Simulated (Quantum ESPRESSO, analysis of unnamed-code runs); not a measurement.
# P_Al in AlP (F-43m): configuration coordinates (+1/0) (Quantum ESPRESSO)

How strongly does a change of charge (+1/0) at P_Al couple to the lattice of AlP (F-43m)? Model: a cell of 64 host atoms with 1 Al taken out and 1 P put in.

Calculated with Quantum ESPRESSO 7.5; Quantum ESPRESSO plane-wave DFT, LDA, GBRV 1.5 LDA potentials; two charge states of a defect supercell and the line between their minima.

### Step 1. The starting structure

The cell holds 64 atoms: 31 Al and 33 P. Cell: a = 10.865 Å, b = 10.865 Å, c = 10.865 Å, α = 90.0°, β = 90.0°, γ = 90.0°. It derives from AlP. Nearest the centre at fractional (0.500, 0.500, 0.500): P57 at 0.02 Å, P31 at 2.33 Å, P46 at 2.34 Å, P53 at 2.34 Å, P8 at 2.36 Å, Al60 at 3.80 Å, Al51 at 3.83 Å, Al58 at 3.83 Å. The cell carries charge +1.

The host's cell was relaxed beforehand at this level; the supercell's shortest repeat is 10.9 Å, and it is sampled at the zone centre.

### Step 2. Relaxation at charge +1

Each charge is relaxed from slightly displaced atoms, without symmetry and at a held total moment; a net charge is offset by a uniform background.

pw.in

```
&CONTROL
  calculation = 'relax'
  prefix = 'pwscf'
  outdir = './tmp'
  pseudo_dir = './pseudo'
  tprnfor = .true.
  disk_io = 'low'
  nstep = 90
  forc_conv_thr = 0.00047
  etot_conv_thr = 0.0001
/
&SYSTEM
  ibrav = 0
  A = 10.86466025
  nat = 64
  ntyp = 2
  ecutwfc = 45
  ecutrho = 360
  nbnd = 137
  occupations = 'smearing'
  smearing = 'fd'
  degauss = 0.00073499
  nspin = 2
  starting_magnetization(1) = 0.1667
  starting_magnetization(2) = 0.1
  tot_magnetization = 1
  tot_charge = 1
  nosym = .true.
/
&ELECTRONS
  conv_thr = 6d-08
  electron_maxstep = 100
  mixing_beta = 0.3
/
&IONS
  ion_dynamics = 'bfgs'
/
ATOMIC_SPECIES
Al    26.9815 al_lda_v1.uspp.F.UPF
P     30.9738 p_lda_v1.5.uspp.F.UPF
CELL_PARAMETERS alat
   1.0000000003    0.0000000000    0.0000000000
   0.0000000000    0.0000000000   -1.0000000003
   0.0000000000    1.0000000003    0.0000000000
ATOMIC_POSITIONS alat
Al    -0.0010224058   -0.0001951592   -0.0006824616
Al    -0.0001548541    0.2535348905   -0.2505949103
Al     0.2530349214    0.2503497359   -0.0034044020
Al     0.2510931400    0.0008523524   -0.2504231472
P      0.1263757314    0.3761332516   -0.1269046156
P      0.1256729060    0.1213383182   -0.3741686722
P      0.3776988713    0.1258573873   -0.1248662866
P      0.3732389749    0.3761306251   -0.3736925597
Al     0.0031178637    0.5015439556    0.0025568302
Al     0.0007946087    0.7508566561   -0.2494824813
Al     0.2494839520    0.7528206751    0.0009257720
Al     0.2502413464    0.4998705741   -0.2489261439
P      0.1272659487    0.8746714076   -0.1251788788
P      0.1231343476    0.6232210611   -0.3749808271
P      0.3750089645    0.6238542429   -0.1240238707
P      0.3763330302    0.8745906702   -0.3739698969
Al     0.0003808778   -0.0002141927   -0.4995974205
Al     0.0022585644    0.2504533286   -0.7507185443
Al     0.2487902558    0.2496898489   -0.4994797509
Al     0.2485717920   -0.0018704284   -0.7483241614
P      0.1258146802    0.3757040497   -0.6225527203
P      0.1252066122    0.1253669382   -0.8778348467
P      0.3756967382    0.1244508246   -0.6233481199
P      0.3768264722    0.3742370065   -0.8767213003
Al     0.0024621788    0.5014397817   -0.4988205075
Al    -0.0025563281    0.7489844448   -0.7485052838
Al     0.2497175607    0.7508545643   -0.4981451612
Al     0.2482147457    0.5019174265   -0.7514857248
P      0.1273277498    0.8720346614   -0.6240831833
P      0.1233991263    0.6267164748   -0.8745398227
P      0.3762657767    0.6223952207   -0.6253314430
P      0.3741712147    0.8746973355   -0.8772736679
Al     0.4979758254   -0.0020750349    0.0004834118
Al     0.4987017369    0.2513569734   -0.2496666504
Al     0.7516406010    0.2534180105    0.0033012195
Al     0.7488911173    0.0002174540   -0.2485662958
P      0.6233948415    0.3732319106   -0.1263580572
P      0.6222578254    0.1248505754   -0.3745760168
P      0.8762469185    0.1265241213   -0.1257312019
P      0.8736228621    0.3739428543   -0.3748298523
Al     0.5013611402    0.4996584058    0.0016620639
Al     0.5009261507    0.7490379886   -0.2475737205
Al     0.7481637920    0.7497917394    0.0007179075
Al     0.7508050536    0.5011390515   -0.2497982728
P      0.6252348686    0.8748945882   -0.1220618991
P      0.6244625258    0.6238898020   -0.3745679543
P      0.8775006520    0.6241978267   -0.1244687572
P      0.8778394624    0.8740696070   -0.3768081416
Al     0.4995494094   -0.0013504786   -0.5003458001
Al     0.4992861003    0.2495505034   -0.7502232938
Al     0.7496249467    0.2514526469   -0.4998381673
Al     0.7506539238    0.0009529839   -0.7515247907
P      0.6241859495    0.3754067443   -0.6250108139
P      0.6246064689    0.1254162981   -0.8747737619
P      0.8748419282    0.1223769924   -0.6268627129
P      0.8712873417    0.3759167084   -0.8770345673
P      0.5012807790    0.5012654147   -0.5008163724
Al     0.5012249109    0.7512120573   -0.7469577671
Al     0.7490142930    0.7503556595   -0.4990569410
Al     0.7464126093    0.4996220984   -0.7486751667
P      0.6272452808    0.8747158906   -0.6253366438
P      0.6248467059    0.6258789962   -0.8734827841
P      0.8746701918    0.6234270717   -0.6236522797
P      0.8751632964    0.8754919543   -0.8730453916
K_POINTS gamma
```

On the command line:

```sh
OMP_NUM_THREADS=1 mpirun -n 4 pw.x -in pw.in > pw.out
```

What it wrote:

```text
[shortened: banners, details of potentials and solvers, and blank lines are left out]
     gamma-point specific algorithms are used
     bravais-lattice index     =            0
     lattice parameter (alat)  =      20.5312  a.u.
     unit-cell volume          =    8654.5612 (a.u.)^3
     number of atoms/cell      =           64
     number of atomic types    =            2
     number of electrons       =       257.00 (up: 129.00, down: 128.00)
     number of Kohn-Sham states=          137
     kinetic-energy cutoff     =      45.0000  Ry
     charge density cutoff     =     360.0000  Ry
     scf convergence threshold =      6.0E-08
     mixing beta               =       0.3000
     number of iterations used =            8  plain     mixing
     energy convergence thresh.=      1.0E-04
     force convergence thresh. =      4.7E-04
     Exchange-correlation=  SLA  PZ   NOGX NOGC
                           (   1   1   0   0   0   0   0)
     nstep                     =           90
     crystal axes: (cart. coord. in units of alat)
               a(1) = (   1.000000   0.000000   0.000000 )
               a(2) = (   0.000000   0.000000  -1.000000 )
               a(3) = (   0.000000   1.000000   0.000000 )
     PseudoPot. # 1 for Al read from file:
     al_lda_v1.uspp.F.UPF
     Pseudo is Ultrasoft + core correction, Zval =  3.0
[...]
PseudoPot. # 2 for P  read from file:
     p_lda_v1.5.uspp.F.UPF
     Pseudo is Ultrasoft + core correction, Zval =  5.0
[...]
atomic species   valence    mass     pseudopotential
     Al                3.00    26.98150     Al( 1.00)
     P                 5.00    30.97380     P ( 1.00)
     Starting magnetic structure
     atomic species   magnetization
     Al              0.167
     P               0.100
     No symmetry found
     site n.     atom                  positions (alat units)
         1        Al     tau(   1) = (  -0.0010224  -0.0001952  -0.0006825  )
         2        Al     tau(   2) = (  -0.0001549   0.2535349  -0.2505949  )
         3        Al     tau(   3) = (   0.2530349   0.2503497  -0.0034044  )
         4        Al     tau(   4) = (   0.2510931   0.0008524  -0.2504231  )
[...]
number of k points=     1  Fermi-Dirac smearing, width (Ry)=  0.0007
                       cart. coord. in units 2pi/alat
        k(    1) = (   0.0000000   0.0000000   0.0000000), wk =   1.0000000
     Dense  grid:   498822 G-vectors     FFT dimensions: ( 125, 125, 125)
     Smooth grid:   176222 G-vectors     FFT dimensions: (  90,  90,  90)
     Generating pointlists ...
     new r_m :   0.0862 (alat units)  1.7692 (a.u.) for type    1
     new r_m :   0.0862 (alat units)  1.7692 (a.u.) for type    2
     starting charge     257.9273, renormalised to     257.0000
     Self-consistent Calculation
     iteration #  1     ecut=    45.00 Ry     beta= 0.30
     total energy              =    -722.07687510 Ry
     estimated scf accuracy    <       3.45147015 Ry
     total magnetization       =     1.00 Bohr mag/cell
     absolute magnetization    =     1.33 Bohr mag/cell
     iteration #  2     ecut=    45.00 Ry     beta= 0.30
     total energy              =    -722.11031158 Ry
     estimated scf accuracy    <       0.95245552 Ry
     total magnetization       =     1.00 Bohr mag/cell
[...]
c_bands:  2 eigenvalues not converged
[...]
[... 103 further cycles ...]
[...]
iteration #  6     ecut=    45.00 Ry     beta= 0.30
     total energy              =    -722.29737297 Ry
     estimated scf accuracy    <          2.4E-09 Ry
     total magnetization       =     1.00 Bohr mag/cell
     absolute magnetization    =     1.05 Bohr mag/cell
     iteration #  7     ecut=    45.00 Ry     beta= 0.30
     Magnetic moment per site  (integrated on atomic sphere of radius R)
     atom   1 (R=0.086)  charge=  0.8572  magn=  0.0001
     atom   2 (R=0.086)  charge=  0.8566  magn=  0.0002
     atom   3 (R=0.086)  charge=  0.8566  magn=  0.0002
     atom   4 (R=0.086)  charge=  0.8565  magn=  0.0002
[...]
End of self-consistent calculation
 ------ SPIN UP ------------
          k = 0.0000 0.0000 0.0000 ( 21934 PWs)   bands (ev):
    -8.0323  -6.4070  -5.7881  -5.7875  -5.7861  -5.6435  -5.6429  -5.3378
    -5.2505  -5.2494  -5.2479  -4.9541  -4.9534  -4.9529  -4.9520  -4.9519
    -4.9514  -4.9258  -4.9252  -4.8095  -4.8087  -4.8077  -4.8012  -4.3054
    -4.3051  -4.3037  -4.0642  -4.0640  -4.0635  -4.0630  -4.0625  -4.0620
[...]
7.3009
 ------ SPIN DOWN ----------
          k = 0.0000 0.0000 0.0000 ( 21934 PWs)   bands (ev):
    -7.9173  -6.3980  -5.7515  -5.7508  -5.7492  -5.6390  -5.6385  -5.3337
    -5.2104  -5.2089  -5.2069  -4.9491  -4.9484  -4.9481  -4.9477  -4.9475
    -4.9469  -4.9208  -4.9202  -4.8056  -4.8047  -4.8037  -4.7961  -4.2902
    -4.2900  -4.2882  -4.0602  -4.0600  -4.0595  -4.0588  -4.0583  -4.0579
[...]
7.3542
     the spin up/dw Fermi energies are     6.1057    5.5059 ev
!    total energy              =    -722.29737304 Ry
     estimated scf accuracy    <          4.3E-10 Ry
     smearing contrib. (-TS)   =      -0.00000000 Ry
     internal energy E=F+TS    =    -722.29737304 Ry
     The total energy is F=E-TS. E is the sum of the following terms:
     one-electron contribution =     111.87295454 Ry
     hartree contribution      =      60.87029337 Ry
     xc contribution           =    -327.18592161 Ry
     ewald contribution        =    -567.85469933 Ry
     total magnetization       =     1.00 Bohr mag/cell
     absolute magnetization    =     1.05 Bohr mag/cell
     convergence has been achieved in   7 iterations
     Forces acting on atoms (cartesian axes, Ry/au):
     atom    1 type  1   force =    -0.00008973    0.00013285    0.00009635
     atom    2 type  1   force =    -0.00018862    0.00005906    0.00020069
     atom    3 type  1   force =    -0.00018410    0.00002560    0.00034648
     atom    4 type  1   force =    -0.00021324   -0.00005322    0.00009541
[...]
Total force =     0.002673     Total SCF correction =     0.000018
     Energy error            =      1.8E-05 Ry
     Gradient error          =      4.8E-04 Ry/Bohr
     number of scf cycles    =  14
     number of bfgs steps    =  13
     energy             old  =    -722.2973551801 Ry
     energy             new  =    -722.2973730364 Ry
     CASE: energy            _new < energy            _old
     new trust radius        =       0.0022312236 bohr
     new conv_thr            =       0.0000000006 Ry
ATOMIC_POSITIONS (alat)
Al               0.0001708514        0.0000864182        0.0001086079
Al               0.0006979656        0.2497377215       -0.2494951363
Al               0.2500009053        0.2496093431       -0.0007160269
Al               0.2501065460        0.0006361525       -0.2496609272
[...]
Generating pointlists ...
     Self-consistent Calculation
     iteration #  1     ecut=    45.00 Ry     beta= 0.30
     total energy              =    -722.29738413 Ry
     estimated scf accuracy    <       0.00000419 Ry
     total magnetization       =     1.00 Bohr mag/cell
     absolute magnetization    =     1.05 Bohr mag/cell
     iteration #  2     ecut=    45.00 Ry     beta= 0.30
     total energy              =    -722.29738434 Ry
     estimated scf accuracy    <       0.00000100 Ry
     total magnetization       =     1.00 Bohr mag/cell
[...]
iteration #  6     ecut=    45.00 Ry     beta= 0.30
     total energy              =    -722.29738451 Ry
     estimated scf accuracy    <          1.4E-09 Ry
     total magnetization       =     1.00 Bohr mag/cell
     absolute magnetization    =     1.05 Bohr mag/cell
     iteration #  7     ecut=    45.00 Ry     beta= 0.30
     Magnetic moment per site  (integrated on atomic sphere of radius R)
     atom   1 (R=0.086)  charge=  0.8571  magn=  0.0001
     atom   2 (R=0.086)  charge=  0.8566  magn=  0.0002
     atom   3 (R=0.086)  charge=  0.8567  magn=  0.0002
     atom   4 (R=0.086)  charge=  0.8567  magn=  0.0002
[...]
End of self-consistent calculation
 ------ SPIN UP ------------
          k = 0.0000 0.0000 0.0000 ( 21934 PWs)   bands (ev):
    -8.0304  -6.4071  -5.7883  -5.7868  -5.7851  -5.6441  -5.6433  -5.3378
    -5.2506  -5.2489  -5.2474  -4.9544  -4.9536  -4.9528  -4.9526  -4.9521
    -4.9515  -4.9262  -4.9252  -4.8093  -4.8084  -4.8078  -4.8008  -4.3057
    -4.3053  -4.3041  -4.0644  -4.0640  -4.0636  -4.0629  -4.0623  -4.0619
[...]
7.3007
 ------ SPIN DOWN ----------
          k = 0.0000 0.0000 0.0000 ( 21934 PWs)   bands (ev):
    -7.9154  -6.3981  -5.7518  -5.7503  -5.7484  -5.6397  -5.6389  -5.3336
    -5.2103  -5.2083  -5.2064  -4.9495  -4.9487  -4.9483  -4.9481  -4.9478
    -4.9468  -4.9212  -4.9203  -4.8053  -4.8045  -4.8038  -4.7958  -4.2904
    -4.2902  -4.2886  -4.0605  -4.0600  -4.0597  -4.0587  -4.0581  -4.0578
[...]
7.3542
     the spin up/dw Fermi energies are     6.1063    5.5061 ev
!    total energy              =    -722.29738451 Ry
     estimated scf accuracy    <          2.1E-10 Ry
     smearing contrib. (-TS)   =      -0.00000000 Ry
     internal energy E=F+TS    =    -722.29738451 Ry
     The total energy is F=E-TS. E is the sum of the following terms:
     one-electron contribution =     111.87977482 Ry
     hartree contribution      =      60.86702399 Ry
     xc contribution           =    -327.18591944 Ry
     ewald contribution        =    -567.85826389 Ry
     total magnetization       =     1.00 Bohr mag/cell
     absolute magnetization    =     1.05 Bohr mag/cell
     convergence has been achieved in   7 iterations
     Forces acting on atoms (cartesian axes, Ry/au):
     atom    1 type  1   force =    -0.00013775    0.00011661    0.00002891
     atom    2 type  1   force =    -0.00009035   -0.00017004    0.00019189
     atom    3 type  1   force =    -0.00025348   -0.00003363    0.00026256
     atom    4 type  1   force =    -0.00017036    0.00004059    0.00023351
[...]
Total force =     0.002369     Total SCF correction =     0.000014
     Energy error            =      1.1E-05 Ry
     Gradient error          =      4.1E-04 Ry/Bohr
     bfgs converged in  15 scf cycles and  14 bfgs steps
     (criteria: energy <  1.0E-04 Ry, force <  4.7E-04 Ry/Bohr)
     End of BFGS Geometry Optimization
     Final energy             =    -722.2973845137 Ry
Begin final coordinates
ATOMIC_POSITIONS (alat)
Al               0.0001708514        0.0000864182        0.0001086079
Al               0.0006979656        0.2497377215       -0.2494951363
Al               0.2500009053        0.2496093431       -0.0007160269
Al               0.2501065460        0.0006361525       -0.2496609272
[...]
End final coordinates
   JOB DONE.
```

Elapsed: 19 min, on 4 MPI ranks of Arm Neoverse V1, shared host; peak memory 3 GiB.

Relaxation path:

```tsv
step	energy less that of the first step (eV)
0	0.0000
1	-0.2185
2	-0.3601
3	-0.3845
4	-0.3927
5	-0.4016
6	-0.4088
7	-0.4108
8	-0.4127
9	-0.4144
10	-0.4150
11	-0.4155
12	-0.4158
13	-0.4161
14	-0.4162
```

The atoms that moved most (Å):

```tsv
atom	dx	dy	dz	length
P8	0.054	0.023	-0.046	0.074
Al28	0.021	-0.051	0.019	0.059
P6	0.009	0.054	-0.009	0.056
P53	-0.029	0.027	0.037	0.054
Al60	0.037	0.034	-0.008	0.051
Al34	0.048	-0.012	-0.003	0.050
P55	-0.008	0.043	0.024	0.050
P31	0.024	-0.008	0.043	0.049
```

Levels next to the filling edge at the end (bands from 1, the run's own zero):

```tsv
spin	band	energy (eV)	filled by count
up	125	4.304	yes
up	126	5.021	yes
up	127	5.021	yes
up	128	5.021	yes
up	129	5.906	yes
up	130	6.317	no
up	131	6.317	no
up	132	6.318	no
up	133	7.296	no
up	134	7.297	no
down	124	4.308	yes
down	125	4.309	yes
down	126	5.029	yes
down	127	5.029	yes
down	128	5.029	yes
down	129	6.028	no
down	130	6.344	no
down	131	6.344	no
down	132	6.345	no
down	133	7.315	no
```

From the first step to the last the energy fell by 0.416 eV, and the largest move was 0.07 Å (P8).

(Part 1 of 2 ends here.)

[Logs are printed without paths, hosts, clocks, repeated set-up lines and the standing remarks that a program may print on its own settings, such as how far it seeks lower states.]

[Hosts, paths, dates, database ids (printed as entryN), source tags and the programs' standing remarks are cut or masked in the printed files.]
